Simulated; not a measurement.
# W(100) / 5.0 Å vacuum / W(100): how fine must the k-mesh be?

Aim: the cost and the error of coarse meshes across the current in W(100) / 5.0 Å vacuum / W(100).

Program: an electronic-structure code. Level of theory: plane-wave DFT, PBE, PAW files; density and current solved under bias between two reservoirs (Landauer), atoms on ideal sites. Results are calculated unless marked as measured.

## (1) The starting structure

The cell holds 30 atoms: 30 W. Cell: a = 3.165 Å, b = 3.165 Å, c = 63.307 Å, α = 90.0°, β = 90.0°, γ = 90.0°. It derives from W. Regions: left lead, 15 atoms (15 W); right lead, 15 atoms (15 W). Vacuum lies along c.

## (2) Transmission mesh of span 12 Å

This rung takes 4×4 points for the density and 4×4 for the transmission; the ladder names a rung by the width, 12 Å, that the transmission's count times the spacing of lattice rows has to reach. The coarsest rung comes first, to see how wrong a quick look can be.

input.yaml

```yaml
crystal:
  lattice:
    - [3.1648, 0.0, 0.0]
    - [0.0, 3.1648, 0.0]
    - [0.0, 0.0, 63.3072]
  atoms:
    - { symbol: W, position: [0.0, 0.0, 0.1105719413] }
    - { symbol: W, position: [0.5, 0.5, 0.1355675184] }
    - { symbol: W, position: [0.0, 0.0, 0.1605630955] }
    - { symbol: W, position: [0.5, 0.5, 0.1855586726] }
    - { symbol: W, position: [0.0, 0.0, 0.2105542498] }
    - { symbol: W, position: [0.5, 0.5, 0.2355498269] }
    - { symbol: W, position: [0.0, 0.0, 0.260545404] }
    - { symbol: W, position: [0.5, 0.5, 0.2855409811] }
    - { symbol: W, position: [0.0, 0.0, 0.3105365582] }
    - { symbol: W, position: [0.5, 0.5, 0.3355321354] }
    - { symbol: W, position: [0.0, 0.0, 0.3605277125] }
    - { symbol: W, position: [0.5, 0.5, 0.3855232896] }
    - { symbol: W, position: [0.0, 0.0, 0.4105188667] }
    - { symbol: W, position: [0.5, 0.5, 0.4355144439] }
    - { symbol: W, position: [0.0, 0.0, 0.460510021] }
    - { symbol: W, position: [0.0, 0.0, 0.539489979] }
    - { symbol: W, position: [0.5, 0.5, 0.5644855561] }
    - { symbol: W, position: [0.0, 0.0, 0.5894811333] }
    - { symbol: W, position: [0.5, 0.5, 0.6144767104] }
    - { symbol: W, position: [0.0, 0.0, 0.6394722875] }
    - { symbol: W, position: [0.5, 0.5, 0.6644678646] }
    - { symbol: W, position: [0.0, 0.0, 0.6894634418] }
    - { symbol: W, position: [0.5, 0.5, 0.7144590189] }
    - { symbol: W, position: [0.0, 0.0, 0.739454596] }
    - { symbol: W, position: [0.5, 0.5, 0.7644501731] }
    - { symbol: W, position: [0.0, 0.0, 0.7894457502] }
    - { symbol: W, position: [0.5, 0.5, 0.8144413274] }
    - { symbol: W, position: [0.0, 0.0, 0.8394369045] }
    - { symbol: W, position: [0.5, 0.5, 0.8644324816] }
    - { symbol: W, position: [0.0, 0.0, 0.8894280587] }
kpoints:
  mp_grid: { grid: [4, 4, 1] }
hamiltonian:
  xc: pbe
scf:
  occupations: { method: fermi_dirac, width: 0.1 }
  max_iter: 80
output:
  current_voltage:
    leads: [[6, 8], [21, 23]]
    bias: [0.5]
    kmesh: [4, 4]
    de: 0.036
    electrode_ends: [14, 15]
  write_potential: true
  write_density: true
  volumetric_format: npy
```

The run is started by

```console
> dft run input.yaml --threads 8 --pin off --max-ram 15360MiB --backend cpu --events-out ev --progress --plain --runs-dir out
```

Numbers of over 12 decimals in the logs are rounded to 6 here.

What it wrote:

```text
Engine: dft, aarch64-unknown-linux-gnu
Pseudopotentials: kind: paw
Pseudopotential: W, paw, valence charge 14, recommended cutoff 420 eV (normal), W.paw
Functional definition: PBE
  parameter kappa = 0.804
  parameter beta = 0.066725
  exchange = pbe_x(kappa = kappa, mu = beta*pi^2/3)
  correlation = pbe_c(beta = beta)
Crystal: 30 atoms, lattice volume = 634.082 Å³
Basis set: ecut = 420 eV, 12483 PW (Γ)
Bands: 252, of which v1, the nominal top of the filled ones, is band 210 counted from 1 (209 counted from 0)
Symmetry: 16 space group operations
Space group: P4/mmm (ITA 123), of the structure as read, at distance tolerance 8.6e-5 Å
k-points: 6 of 16
Non-local potential: W, projectors of the file, l = 0: 3, l = 1: 2, l = 2: 2, l = 3: 1
PAW form: soft (Blöchl's): semilocal exchange-correlation on the pseudo side does not see the compensation charge
PAW one-centre angular grid: W, 590 points (default); XC on 64 Gauss nodes
Initial density: superposition of atomic densities (neutral atoms: chi_scale 0, normalization atom), corrected by the library's trained network
Initial wavefunctions: pseudopotential atomic-orbital guess
Functional: x = pbe(κ = 0.804, μ = 0.219515), c = pbe(β = 0.066725)
SCF iter   1: F=—  HF=-311535.449919 eV  |F-HF|=—  |Δ(HF+E_count)|=         —  Δρ=1.09e-2  dr2=3.93e1  ethr=1.77e-3  ⟨swp⟩=7.8  Hψ=6517  notcnv=0
preconditioner: auto → LDOS  [metal: Δε(μ)=0.008 eV  Ē_g=4.861 eV  σ=0.100 eV  W_gap=0.02  n_scr=182 (ndim 8)  ℏωp=19.8 eV  f_vac=0.201  D(μ)=15.70/eV (n_scr^D=102)  β→1.0]
SCF iter   2: F=—  HF=-311535.117546 eV  |F-HF|=—  |Δ(HF+E_count)|=   3.32e-1  Δρ=5.68e-3  dr2=1.19e1  ethr=1.77e-3  ⟨swp⟩=2.2  Hψ=1843  notcnv=0  defer=9
SCF iter   3: F=—  HF=-311535.073011 eV  |F-HF|=—  |Δ(HF+E_count)|=   4.45e-2  Δρ=1.29e-3  dr2=3.88e-1  ethr=1.77e-3  ⟨swp⟩=1.0  Hψ=1500  notcnv=0  defer=9
SCF iter   4: F=—  HF=-311535.055959 eV  |F-HF|=—  |Δ(HF+E_count)|=   1.71e-2  Δρ=4.22e-4  dr2=5.16e-3  ethr=9.25e-5  ⟨swp⟩=2.0  Hψ=2187  notcnv=0  defer=12
SCF iter   5: F=—  HF=-311535.055446 eV  |F-HF|=—  |Δ(HF+E_count)|=   5.13e-4  Δρ=1.25e-4  dr2=2.67e-3  ethr=1.23e-6  ⟨swp⟩=2.3  Hψ=2105  notcnv=0  defer=12
SCF iter   6: F=—  HF=-311535.055486 eV  |F-HF|=—  |Δ(HF+E_count)|=   3.97e-5  Δρ=5.78e-5  dr2=1.37e-4  ethr=6.35e-7  ⟨swp⟩=1.7  Hψ=1578  notcnv=0  defer=12
SCF iter   7: F=—  HF=-311535.055503 eV  |F-HF|=—  |Δ(HF+E_count)|=   1.72e-5  Δρ=1.88e-5  dr2=8.68e-6  ethr=3.25e-8  ⟨swp⟩=2.3  Hψ=2083  notcnv=0  defer=12
SCF iter   8: F=—  HF=-311535.056691 eV  |F-HF|=—  |Δ(HF+E_count)|=   1.19e-3  Δρ=8.25e-6  dr2=2.35e-6  ethr=2.07e-9  ⟨swp⟩=2.5  Hψ=2052  notcnv=0  defer=10
SCF iter   9: F=—  HF=-311535.056691 eV  |F-HF|=—  |Δ(HF+E_count)|=   1.04e-7  Δρ=2.42e-6  dr2=2.95e-7  ethr=5.59e-10  ⟨swp⟩=2.2  Hψ=1973  notcnv=0  defer=10
SCF iter  10: F=-311535.056691 eV  HF=-311535.056691 eV  |F-HF|=7.57e-9  |Δ(HF+E_count)|=   9.49e-9  Δρ=8.17e-7  dr2=1.08e-8  ethr=2.38e-11  ⟨swp⟩=8.3  Hψ=4140  notcnv=0
SCF 1 converged in 10 iterations: F = -311535.056691 eV  dr2 = 1.08e-8
  greatest PAW one-centre occupation: 1.000 electrons in one spin orbital (limit 2), on the W atom at site 29 (counted from 0), in its partial waves of l = 0
bias +0 V, iteration  1: dr2 4.79e-2 eV, mean Fermi level 15.9620 eV
bias +0 V, iteration  2: dr2 2.85e-3 eV, mean Fermi level 15.9643 eV
bias +0 V, iteration  3: dr2 8.88e-4 eV, mean Fermi level 15.9645 eV
bias +0 V, iteration  4: dr2 9.71e-5 eV, mean Fermi level 15.9648 eV
bias +0 V, iteration  5: dr2 2.86e-6 eV, mean Fermi level 15.9649 eV
bias +0 V, iteration  6: dr2 1.89e-7 eV, mean Fermi level 15.9649 eV
bias +0 V, iteration  7: dr2 4.20e-8 eV, mean Fermi level 15.9650 eV
bias +0.5 V, iteration  1: dr2 3.20e2 eV, mean Fermi level 15.9940 eV
bias +0.5 V, iteration  2: dr2 2.31e1 eV, mean Fermi level 15.9799 eV
bias +0.5 V, iteration  3: dr2 1.43e1 eV, mean Fermi level 15.9679 eV
bias +0.5 V, iteration  4: dr2 5.42e-1 eV, mean Fermi level 15.9672 eV
bias +0.5 V, iteration  5: dr2 4.23e-1 eV, mean Fermi level 15.9667 eV
bias +0.5 V, iteration  6: dr2 8.84e-2 eV, mean Fermi level 15.9666 eV
bias +0.5 V, iteration  7: dr2 9.59e-3 eV, mean Fermi level 15.9669 eV
bias +0.5 V, iteration  8: dr2 4.95e-4 eV, mean Fermi level 15.9670 eV
bias +0.5 V, iteration  9: dr2 1.49e-5 eV, mean Fermi level 15.9671 eV
bias +0.5 V, iteration 10: dr2 8.19e-6 eV, mean Fermi level 15.9671 eV
bias +0.5 V, iteration 11: dr2 1.73e-6 eV, mean Fermi level 15.9672 eV
bias +0.5 V, iteration 12: dr2 5.58e-7 eV, mean Fermi level 15.9672 eV
bias +0.5 V, iteration 13: dr2 2.28e-7 eV, mean Fermi level 15.9672 eV
bias +0.5 V, iteration 14: dr2 4.79e-8 eV, mean Fermi level 15.9672 eV
transmission: 26 of 252 steps passed
transmission: 54 of 252 steps passed
[...]
transmission: 252 of 252 steps passed
WARN: The output density's exchange-correlation potential varies sharply where the density is thin. Do not read a vacuum level from v_tot or v_xc, or from such a field of the output density. On a cell that repeats whose density bears no net charge and no dipole along the vacuum's axis use v_es (v_loc + v_h of the components); under efield.dipole_correction with no amplitude use v_es + v_field, which holds any externa [...]
SCF converged after 10 iterations
Free energy (F): -311535.056691 eV
Harris-Foulkes:  -311535.056691 eV  (|F-HF|=7.57e-9)
Internal energy: -311534.310619 eV  (E = F + TS)
E sigma→0 (E₀):  -311534.683655 eV
Entropy (-TS):   -0.746072 eV (-24.869 meV/atom)
Fermi energy:    15.961150 eV
--- Per-component energies (eV) ---
  E_band       = -5192.455435
  E_kinetic    = 13481.816841
  E_local      = -536950.345462  (includes V_loc(G=0)·N_el)
  E_nonlocal   = 27.809347
  E_hartree    = 264572.499048
  E_xc         = -7994.950740
  E_vxc        = -7146.510832  (∫ρ·V_xc dr)
  E_paw        = -256875.912956  (= ΣΔE_a)
  E_vpaw       = -3750.222647  (= ΣTr[D̂ρ^β])
  E_aug_tail   = -0.001747  (compensation charges beyond the density's cutoff)
  E_ewald      = 212204.775050
  E_smearing   = -0.746072  (= −TS)
  E_closure    = -0.000000  (closes the sum)
  Σ components = -311535.056691   (vs F -311535.056691, Δ=0.00e0)
--- Band table (eV; the first three rows and the last of 6) ---
  k-point 0: bands = [... 206 lower, 15.5064, 15.6681, 15.6691, 15.7073, 15.7073, 15.7087, 15.7087, 15.7420, ... 38 higher]
  k-point 1: bands = [... 206 lower, 15.9672, 15.9673, 15.9867, 15.9879, 16.1266, 16.1295, 16.1508, 16.1515, ... 38 higher]
  k-point 2: bands = [... 206 lower, 15.6497, 15.6755, 15.7787, 15.7791, 15.9351, 15.9535, 16.1058, 16.1100, ... 38 higher]
  k-point 5: bands = [... 206 lower, 17.7243, 17.9229, 17.9229, 18.0387, 18.0387, 18.0437, 18.1333, 18.1333, ... 38 higher]
--- Current–voltage curve ---
  leads      : [6, 8] from 7.00 to 29.15 and [21, 23] from 34.15 to 56.31 Å, reservoirs outside 21.10 and 42.21
  electrodes : end at 29.15 and 34.15 Å
  density    : 390 bands, filled at a thermal energy of 1.000e-1 eV; current at 300 K
  bias (V)   current (A)   every other point   every other energy   edges, levels   drop (V)   electrons moved   misfit (meV)   iterations
        +0      0.0000e0            0.0000e0             0.0000e0        0.0000e0     +0.000            0.00e0           69.4   7
      +0.5     6.4428e-7           2.5230e-6            6.4394e-7       2.7520e-9     +0.471           8.18e-3           71.0   14
  At 0 V the conductance is 1.2485e-6 S, 1.2465e13 S/m².
```

Run time: 3.9 min. Hardware: 8 threads of Arm Neoverse V1, shared host; peak memory 7.8 GiB; 29 min of CPU time.

The run finished; it serves as a test, and its numbers are not taken as the result.

## (3) Transmission mesh of span 25 Å

This rung takes 6×6 points for the density and 8×8 for the transmission; the ladder names a rung by the width, 25 Å, that the transmission's count times the spacing of lattice rows has to reach.

Changes to input.yaml since step 2:

```diff
@@ -37,3 +37,3 @@
 kpoints:
-  mp_grid: { grid: [4, 4, 1] }
+  mp_grid: { grid: [6, 6, 1] }
 hamiltonian:
@@ -47,3 +47,3 @@
     bias: [0.5]
-    kmesh: [4, 4]
+    kmesh: [8, 8]
     de: 0.036
```

What it wrote:

```text
[...]
Crystal: 30 atoms, lattice volume = 634.082 Å³
Basis set: ecut = 420 eV, 12483 PW (Γ)
Bands: 252, of which v1, the nominal top of the filled ones, is band 210 counted from 1 (209 counted from 0)
Symmetry: 16 space group operations
[...]
k-points: 10 of 36
[...]
SCF iter   1: F=—  HF=-311534.802479 eV  |F-HF|=—  |Δ(HF+E_count)|=         —  Δρ=8.38e-3  dr2=2.34e1  ethr=1.77e-3  ⟨swp⟩=7.2  Hψ=10765  notcnv=0
[...]
SCF iter  10: F=-311534.530632 eV  HF=-311534.530632 eV  |F-HF|=1.58e-8  |Δ(HF+E_count)|=   2.85e-9  Δρ=1.23e-6  dr2=3.34e-8  ethr=2.38e-11  ⟨swp⟩=8.9  Hψ=6343  notcnv=0
SCF 1 converged in 10 iterations: F = -311534.530632 eV  dr2 = 3.34e-8
[...]
bias +0 V, iteration  1: dr2 2.44e-2 eV, mean Fermi level 15.9585 eV
bias +0 V, iteration  2: dr2 1.80e-3 eV, mean Fermi level 15.9602 eV
bias +0 V, iteration  3: dr2 3.19e-4 eV, mean Fermi level 15.9603 eV
bias +0 V, iteration  4: dr2 2.05e-5 eV, mean Fermi level 15.9606 eV
bias +0 V, iteration  5: dr2 2.05e-6 eV, mean Fermi level 15.9608 eV
bias +0 V, iteration  6: dr2 3.15e-7 eV, mean Fermi level 15.9609 eV
bias +0 V, iteration  7: dr2 5.95e-8 eV, mean Fermi level 15.9610 eV
bias +0.5 V, iteration  1: dr2 2.51e2 eV, mean Fermi level 15.9563 eV
bias +0.5 V, iteration  2: dr2 2.04e1 eV, mean Fermi level 15.9593 eV
bias +0.5 V, iteration  3: dr2 3.84e0 eV, mean Fermi level 15.9686 eV
bias +0.5 V, iteration  4: dr2 2.93e-1 eV, mean Fermi level 15.9652 eV
bias +0.5 V, iteration  5: dr2 6.89e-2 eV, mean Fermi level 15.9664 eV
bias +0.5 V, iteration  6: dr2 1.40e-2 eV, mean Fermi level 15.9663 eV
bias +0.5 V, iteration  7: dr2 8.93e-4 eV, mean Fermi level 15.9663 eV
bias +0.5 V, iteration  8: dr2 1.87e-5 eV, mean Fermi level 15.9663 eV
bias +0.5 V, iteration  9: dr2 4.79e-6 eV, mean Fermi level 15.9662 eV
bias +0.5 V, iteration 10: dr2 3.10e-7 eV, mean Fermi level 15.9662 eV
bias +0.5 V, iteration 11: dr2 8.17e-8 eV, mean Fermi level 15.9662 eV
transmission: 63 of 630 steps passed
transmission: 126 of 630 steps passed
[...]
transmission: 630 of 630 steps passed
[...]
SCF converged after 10 iterations
Free energy (F): -311534.530632 eV
[...]
Internal energy: -311533.871740 eV  (E = F + TS)
E sigma→0 (E₀):  -311534.201186 eV
Entropy (-TS):   -0.658893 eV (-21.963 meV/atom)
Fermi energy:    15.960777 eV
[...]
--- Band table (eV; the first three rows and the last of 10) ---
  k-point 0: bands = [... 206 lower, 15.5075, 15.6537, 15.6547, 15.6676, 15.6679, 15.6969, 15.6969, 15.6984, ... 38 higher]
  k-point 1: bands = [... 206 lower, 15.9209, 16.0619, 16.0635, 16.0830, 16.0830, 16.0835, 16.0836, 16.2068, ... 38 higher]
  k-point 2: bands = [... 206 lower, 15.6658, 15.6736, 15.6740, 15.6824, 15.9578, 15.9586, 16.1217, 16.1258, ... 38 higher]
  k-point 9: bands = [... 206 lower, 17.6952, 17.8631, 17.8631, 18.0124, 18.0124, 18.0146, 18.1010, 18.1010, ... 38 higher]
--- Current–voltage curve ---
[...]
electrodes : end at 29.15 and 34.15 Å
  density    : 391 bands, filled at a thermal energy of 1.000e-1 eV; current at 300 K
[...]
At 0 V the conductance is 1.2381e-5 S, 1.2361e14 S/m².
```

Run time: 6.6 min. Hardware: 8 threads; peak memory 11 GiB; 45 min of CPU time.

The run finished; it serves as a test, and its numbers are not taken as the result.

## (4) Transmission mesh of span 50 Å

This rung takes 6×6 points for the density and 16×16 for the transmission; the ladder names a rung by the width, 50 Å, that the transmission's count times the spacing of lattice rows has to reach.

Changes to input.yaml since step 3:

```diff
@@ -47,3 +47,3 @@
     bias: [0.5]
-    kmesh: [8, 8]
+    kmesh: [16, 16]
     de: 0.036
```

What it wrote:

```text
[...]
Crystal: 30 atoms, lattice volume = 634.082 Å³
Basis set: ecut = 420 eV, 12483 PW (Γ)
Bands: 252, of which v1, the nominal top of the filled ones, is band 210 counted from 1 (209 counted from 0)
Symmetry: 16 space group operations
[...]
k-points: 10 of 36
[...]
SCF iter   1: F=—  HF=-311534.802479 eV  |F-HF|=—  |Δ(HF+E_count)|=         —  Δρ=8.38e-3  dr2=2.34e1  ethr=1.77e-3  ⟨swp⟩=7.2  Hψ=10765  notcnv=0
[...]
SCF iter  10: F=-311534.530632 eV  HF=-311534.530632 eV  |F-HF|=1.58e-8  |Δ(HF+E_count)|=   2.85e-9  Δρ=1.23e-6  dr2=3.34e-8  ethr=2.38e-11  ⟨swp⟩=8.9  Hψ=6343  notcnv=0
SCF 1 converged in 10 iterations: F = -311534.530632 eV  dr2 = 3.34e-8
[...]
bias +0 V, iteration  1: dr2 2.44e-2 eV, mean Fermi level 15.9585 eV
bias +0 V, iteration  2: dr2 1.80e-3 eV, mean Fermi level 15.9602 eV
bias +0 V, iteration  3: dr2 3.19e-4 eV, mean Fermi level 15.9603 eV
bias +0 V, iteration  4: dr2 2.05e-5 eV, mean Fermi level 15.9606 eV
bias +0 V, iteration  5: dr2 2.05e-6 eV, mean Fermi level 15.9608 eV
bias +0 V, iteration  6: dr2 3.15e-7 eV, mean Fermi level 15.9609 eV
bias +0 V, iteration  7: dr2 5.95e-8 eV, mean Fermi level 15.9610 eV
bias +0.5 V, iteration  1: dr2 2.51e2 eV, mean Fermi level 15.9563 eV
bias +0.5 V, iteration  2: dr2 2.04e1 eV, mean Fermi level 15.9593 eV
bias +0.5 V, iteration  3: dr2 3.84e0 eV, mean Fermi level 15.9686 eV
bias +0.5 V, iteration  4: dr2 2.93e-1 eV, mean Fermi level 15.9652 eV
bias +0.5 V, iteration  5: dr2 6.89e-2 eV, mean Fermi level 15.9664 eV
bias +0.5 V, iteration  6: dr2 1.40e-2 eV, mean Fermi level 15.9663 eV
bias +0.5 V, iteration  7: dr2 8.93e-4 eV, mean Fermi level 15.9663 eV
bias +0.5 V, iteration  8: dr2 1.87e-5 eV, mean Fermi level 15.9663 eV
bias +0.5 V, iteration  9: dr2 4.79e-6 eV, mean Fermi level 15.9662 eV
bias +0.5 V, iteration 10: dr2 3.10e-7 eV, mean Fermi level 15.9662 eV
bias +0.5 V, iteration 11: dr2 8.17e-8 eV, mean Fermi level 15.9662 eV
transmission: 189 of 1890 steps passed
transmission: 378 of 1890 steps passed
[...]
transmission: 1890 of 1890 steps passed
[...]
SCF converged after 10 iterations
Free energy (F): -311534.530632 eV
[...]
Internal energy: -311533.871740 eV  (E = F + TS)
E sigma→0 (E₀):  -311534.201186 eV
Entropy (-TS):   -0.658893 eV (-21.963 meV/atom)
Fermi energy:    15.960777 eV
[...]
--- Band table (eV; the first three rows and the last of 10) ---
  k-point 0: bands = [... 206 lower, 15.5075, 15.6537, 15.6547, 15.6676, 15.6679, 15.6969, 15.6969, 15.6984, ... 38 higher]
  k-point 1: bands = [... 206 lower, 15.9209, 16.0619, 16.0635, 16.0830, 16.0830, 16.0835, 16.0836, 16.2068, ... 38 higher]
  k-point 2: bands = [... 206 lower, 15.6658, 15.6736, 15.6740, 15.6824, 15.9578, 15.9586, 16.1217, 16.1258, ... 38 higher]
  k-point 9: bands = [... 206 lower, 17.6952, 17.8631, 17.8631, 18.0124, 18.0124, 18.0146, 18.1010, 18.1010, ... 38 higher]
--- Current–voltage curve ---
[...]
electrodes : end at 29.15 and 34.15 Å
  density    : 391 bands, filled at a thermal energy of 1.000e-1 eV; current at 300 K
[...]
At 0 V the conductance is 1.4427e-5 S, 1.4404e14 S/m².
```

The job ended after 9.1 min (8 threads; peak memory 11 GiB).

Numbers from this step:

| Item | Value |
| --- | --- |
| free energy | -311534.5306 eV |
| energy at zero smearing | -311534.2012 eV |
| Fermi energy | 15.96 eV |
| conductance at 0 V | 1.44e14 S/m² |
| conductance at 0 V per cell | 0.1862 G₀ |
| current at 0.5 V | 4.87e-6 A |
| voltage drop at 0.5 V | 0.4534 V |
| cell area | 10.02 Å² |
| I/V at the lowest positive bias, per cell | 0.1257 G₀ |

Cell area 10.016 Å². Current through one cell, I against bias:

```csv
bias (V),"current through one cell, I (μA)"
0.000,0
0.500,4.87
```

Curves for up to five of the biases; the window between the two Fermi levels is ±V/2. Transmission per spin, zone mean against energy, zero at the mean Fermi level; read off at these points:

```csv
energy (eV),0 V,0.5 V
-0.540,-,0.0759
-0.504,-,0.0594
-0.432,-,0.0529
-0.396,-,0.0619
-0.324,-,0.0900
-0.288,0.128,0.119
-0.216,0.128,0.0988
-0.180,0.131,0.0906
-0.144,0.135,0.104
-0.072,0.146,0.117
-0.036,0.183,0.129
0.000,0.192,0.142
0.036,0.195,0.144
0.072,0.207,0.142
0.144,0.197,0.135
0.180,0.198,0.130
0.216,0.200,0.151
0.288,0.196,0.171
0.324,-,0.187
0.396,-,0.202
0.432,-,0.207
0.504,-,0.178
0.540,-,0.175
```

Open channels of the leads at 0 V, zone mean against energy, zero at the Fermi level:

```csv
energy (eV),channels left,channels right
-0.288,1.13,1.13
-0.252,1.16,1.16
-0.216,1.16,1.16
-0.180,1.15,1.15
-0.144,1.18,1.18
-0.108,1.18,1.18
-0.072,1.16,1.16
-0.036,1.26,1.26
0.000,1.32,1.32
0.036,1.41,1.41
0.072,1.40,1.40
0.108,1.38,1.38
0.144,1.43,1.43
0.180,1.43,1.43
0.216,1.49,1.49
0.252,1.59,1.59
0.288,1.63,1.63
```

The Hartree potential energy less that at 0 V, planar mean, 0.5 V by z:

```csv
z (Å),"Hartree potential energy less that at 0 V, planar mean, 0.5 V (eV)"
0,0.00754
2,0.109
4,0.207
6,0.259
8,0.255
10,0.255
12,0.252
14,0.250
16,0.246
18,0.243
20,0.238
22,0.235
24,0.218
26,0.206
28,0.168
30,0.147
32,-0.121
34,-0.212
36,-0.205
38,-0.214
40,-0.215
42,-0.221
44,-0.219
46,-0.227
48,-0.233
50,-0.239
52,-0.242
54,-0.245
56,-0.245
58,-0.241
60,-0.160
62,-0.0587
```

The biased cycles converged, and the potential of a lead differs from one period to the next by at most 72 meV, more than the few hundredths of an eV wanted.

[end of part 1 of 2]

[Logs are printed without paths, hosts, clocks, repeated set-up lines and the standing remarks that a program may print on its own settings, such as how far it seeks lower states.]

[Hosts, paths, dates, database ids (printed as entryN), source tags and the programs' standing remarks are cut or masked in the printed files.]
